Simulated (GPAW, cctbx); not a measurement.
## Bonding in Hf3Zr as X-rays see it

Aim: compute the bonding part of the density of Hf3Zr, find which reflections carry it, and see how it biases an ordinary refinement.

The cell comes from substitution in a known structure type and wasn't matched to any measured phase. All numbers below are calculated.

**1. Relax the structure**

The density hangs on the geometry, so cell and atoms are relaxed first, with the symmetry held. The cutoff is set higher than for the density because stress converges slowly with plane waves.

Settings: GPAW 26.7.0, PBE, 570 eV, 4×4×4 k-points, Fermi–Dirac width 0.1 eV, BFGS to 0.03 eV/Å.

```text
cell
1.0
     4.520000000    0.000000000    0.000000000
     0.000000000    4.520000000    0.000000000
     0.000000000    0.000000000    4.520000000
Hf Zr
3 1
Direct
0.500000000 0.500000000 0.000000000
0.500000000 0.000000000 0.500000000
0.000000000 0.500000000 0.500000000
0.000000000 0.000000000 0.000000000
```

```console
$ OMP_NUM_THREADS=1 mpirun -n 4 gpaw python run.py > gpaw.log
```

```text
BFGS:    0      -29.870440        0.198322
BFGS:    1      -29.871913        0.168867
BFGS:    2      -29.875601        0.003418
cell  4.4985 4.4985 4.4985  90.00 90.00 90.00
volume 91.034 A^3, largest force 0.000 eV/A, largest stress 0.02 GPa
```

After 2 steps the volume has changed by -1.4 % and the energy by -0.005 eV; the largest stress left is 0.02 GPa. It took 32 s on 4 cores of Arm Neoverse N1 (shared host), peak memory 0.77 GiB.

Relaxed structure: Pm-3m (no. 221), a = 4.4985 Å, b = 4.4985 Å, c = 4.4985 Å, α = 90.00°, β = 90.00°, γ = 90.00°.

```
atom  mult.    x    y  z
 Hf1      3  1/2  1/2  0
 Zr1      1    0    0  0
```

**2. The all-electron density**

X-rays see the whole electron density, so the PAW density is rebuilt with its core regions. Subtracting spherical free atoms from the same code cancels the cores and leaves the deformation density Δρ, the part due to bonding.

Settings: PBE, 450 eV, 5×5×5 k-points, Fermi–Dirac width 0.1 eV; primitive cell of 4 atoms.

```console
$ OMP_NUM_THREADS=1 mpirun -n 4 gpaw python run.py > gpaw.log
```

```text
|iter:   1|       0s |  -30.174310 | -0.07 |       |
|iter:   2|       1s |  -30.056297 | -2.01 | -1.28 |
|iter:   3|       1s |  -29.749392 | -1.45 | -1.32 |
...
|iter:   8|       5s |  -29.683272c| -6.05 | -4.11c|
|iter:   9|       6s |  -29.683272c| -7.01 | -4.48c|
|iter:  10|       7s |  -29.683272c| -7.72c| -5.32c|
```

```text
grid (48, 48, 48)  electrons 256.000  moved by bonding 0.901 e
deformation density beyond 0.5 A of the nuclei: max 0.047, min -0.095 e/A^3
atom        x       y       z   Voronoi charge  moment
Hf1    0.5000  0.5000  0.0000      0.036       0.00
Hf2    0.5000  0.0000  0.5000      0.036       0.00
Hf3    0.0000  0.5000  0.5000      0.036       0.00
Zr4    0.0000  0.0000  0.0000     -0.107       0.00
mean inner potential of superposed free atoms 26.448 V
total magnetic moment 0.000 muB
```

Deformation density in a plane through the shortest contact of the Hf atom at the origin, in 0.01 e/Å³ (clipped at ±99); x from -1.6 to 4.8 Å, y from 2.4 down to -2.4 Å:

```text
  2   0  -6  -4  -1  -7  -3   1   1  -3  -7  -1  -4  -6   0   2
  3   2  -1  -2  -2  -1   1   3   3   1  -1  -2  -2  -1   2   3
  4   3   2   1   1   1   2   3   3   2   1   1   1   2   3   4
  3   2   0  -2  -2  -1   1   3   3   1  -1  -2  -2   0   2   3
  2   0  -5  -5  -2  -7  -3   1   1  -3  -7  -2  -5  -5   0   2
  1  -2  -5  -4   .  -5  -5   0   0  -5  -5   .  -4  -5  -2   1
  1  -2   0   .   .  -1  -3   0   0  -3  -1   .   .   0  -2   1
  1  -2  -5  -5   .  -4  -5   0   0  -5  -4   .  -5  -5  -2   1
  2   0  -5  -5  -2  -7  -3   1   1  -3  -7  -2  -5  -5   0   2
  3   2   0  -2  -2  -1   1   3   3   1  -1  -2  -2   0   2   3
  3   3   1   1   1   1   2   3   3   2   1   1   1   1   3   3
  3   2  -1  -2  -2  -1   1   3   3   1  -1  -2  -2  -1   2   3
  2   0  -6  -4  -1  -7  -3   1   1  -3  -7  -1  -4  -6   0   2
```

Atoms in or within 0.15 Å of the plane: Hf (0.0, 0.0), Hf (3.2, 0.0) Å. Dots mark points within about 0.45 Å of a nucleus; large values next to them are atomic features.

Zr gains most (-0.11 e) and Hf loses most (+0.04 e), as electronegativity suggests. Along the shortest contact from the Hf atom at the map's origin, Hf–Hf at 3.18 Å, Δρ is +0.01 e/Å³ at the midpoint: little piles up between the atoms, as is usual in a metallic crystal, which this run finds. At the midpoints of other shortest contacts it is +0.01 (Hf–Zr, 3.18 Å) e/Å³. Point values carry grid noise of about 0.01 e/Å³. The run needed 10 iterations, 16 s.

**3. From the density to structure factors**

The Fourier components of Δρ, added to those of the free atoms, give the static X-ray structure factors; the Mott–Bethe relation turns them into the Fourier components V of the potential that fast electrons feel.

```text
static structure factors of the conventional cell: F in electrons, V (Mott-Bethe) in volts
   h  k  l      d  |F| table  |F| free   |F| DFT   change   |V| free  |V| DFT  change %
   0  1  0  4.4985    31.254    31.211    31.135   -0.076     0.804    0.881      9.6
   0  1  1  3.1809    30.418    30.383    30.326   -0.057     0.824    0.853      3.5
   1  1  1  2.5972   215.813   215.599   215.160   -0.439    13.722   13.871      1.1
   0  2  0  2.2492   208.404   208.053   207.656   -0.396    12.213   12.314      0.8
   0  2  1  2.0118    28.332    28.234    28.246    0.012     0.767    0.765     -0.3
   1  2  1  1.8365    27.726    27.608    27.626    0.018     0.746    0.743     -0.4
   0  2  2  1.5905   185.932   185.586   185.866    0.281     8.968    8.932     -0.4
   1  2  2  1.4995    26.045    25.910    25.928    0.018     0.689    0.687     -0.3
   0  3  0  1.4995    26.045    25.910    25.948    0.038     0.689    0.685     -0.6
   0  3  1  1.4226    25.526    25.395    25.417    0.022     0.673    0.671     -0.3
   1  3  1  1.3563   173.450   173.235   173.278    0.043     7.666    7.662     -0.1
   2  2  2  1.2986   169.864   169.678   169.829    0.151     7.329    7.317     -0.2
   0  3  2  1.2477    24.089    23.980    23.984    0.004     0.629    0.628     -0.0
   1  3  2  1.2023    23.648    23.547    23.544   -0.003     0.615    0.615      0.0
```

The largest X-ray change is -0.44 e on 111, 0.2 % of |F|. For electrons V goes as (Z − F)/g², so a change of F counts against Z − F, which is small at low angle and wherever the atoms' terms cancel: |V| of 010 moves by +9.6 % (0.80 to 0.88 V) against -0.2 % in |F|. The last three rows still change by up to 0.15 e; the table stops while the angles are still low. The tabulated Hartree–Fock atoms differ from the free DFT atoms by up to 0.35 e, so the choice of reference atom matters too.

**4. How cheap can the run be?**

Cutoff and k-mesh: one is changed at a time, to find what the result needs.

```
         run  ΔF 111 (e)  ΔF 020 (e)  ΔF 022 (e)  q(Zr) (e)  moved (e)  time
450 eV 5×5×5      -0.439      -0.396      +0.281     -0.107      0.901  16 s
250 eV 5×5×5      -0.452      -0.408      +0.285     -0.106      0.868  11 s
350 eV 5×5×5      -0.440      -0.397      +0.281     -0.107      0.876  12 s
750 eV 5×5×5      -0.439      -0.397      +0.281     -0.106      0.901  24 s
450 eV 2×2×2      -0.200      -0.724      +0.348     -0.123      1.067  13 s
450 eV 3×3×3      -0.483      -0.317      +0.254     -0.105      0.872  12 s
```

Within 0.01 e of the base on all three: 350 eV 5×5×5 and 750 eV 5×5×5. The largest error, 0.328 e, comes with 450 eV 2×2×2. The moved charge is off by up to 18 % among these runs. Times are from shared hosts.

**5. What a spherical-atom refinement makes of it**

Routine crystallography fits spherical atoms. To see the bias, intensities are simulated from tabulated atoms plus the DFT change ΔF, so that bonding alone can misfit (2968 reflections of the full sphere, merged to the counts below, to 0.5 Å, 1 % proportional noise plus counting noise, assumed isotropic U as listed, Δρ smeared by the mean U) and refined with cctbx over different ranges.

```csv
range,data,R1,GooF,U Hf1 (true 0.0039),U Zr1 (true 0.0049),largest shift (Å),"Δρ max, min (e/Å³)"
all data,105,0.0020,0.88,0.0039,0.0049,0.0000,"0.17, -0.27"
"low resolution, d > 0.84",30,0.0021,0.95,0.0039,0.0049,0.0000,"0.12, -0.14"
"high order, d < 0.75",66,0.0020,0.86,0.0039,0.0049,0.0000,"0.14, -0.20"
"occupancies free, d > 0.7",48,0.0020,0.87,0.0039,0.0050,0.0000,"0.14, -0.19"
```

With all data GooF is 0.88, so at this noise the bonding hardly shows; the top residual peak, near noise level, lies 1.40 Å from Zr and 2.09 Å from Hf. No U is off by more than 3 s.u. at low resolution. Symmetry fixes every coordinate, so the shifts are zero by construction. With Hf1 held at 1 and the scale free, the other occupancies refine to Zr1 1.000(0.001), within three s.u. of full.

**6. Answer**

Bonding moves 0.90 e in the primitive cell of Hf3Zr and changes the structure factors of the conventional cell in the table above by at most 0.44 e (111, 0.2 %), and among reflections above 2 % of the strongest by up to 0.2 % (010). The shortest bond, Hf–Hf, has Δρ = +0.01 e/Å³ at its midpoint, with no localised bond charge. Within 0.01 e of the base on all three: 350 eV 5×5×5 and 750 eV 5×5×5. The largest error, 0.328 e, comes with 450 eV 2×2×2. The moved charge is off by up to 18 % among these runs. With all data GooF is 0.88, so at this noise the bonding hardly shows. Limits: static density, frozen cores, no spin–orbit coupling.

[Outputs are excerpts: Python notices, other lines and further rows are left out; steps that failed or that the build refused (PBEsol, TPSS) are not shown.]

[Logs are printed without paths, hosts, clocks, repeated set-up lines and the standing remarks that a program may print on its own settings, such as how far it seeks lower states.]
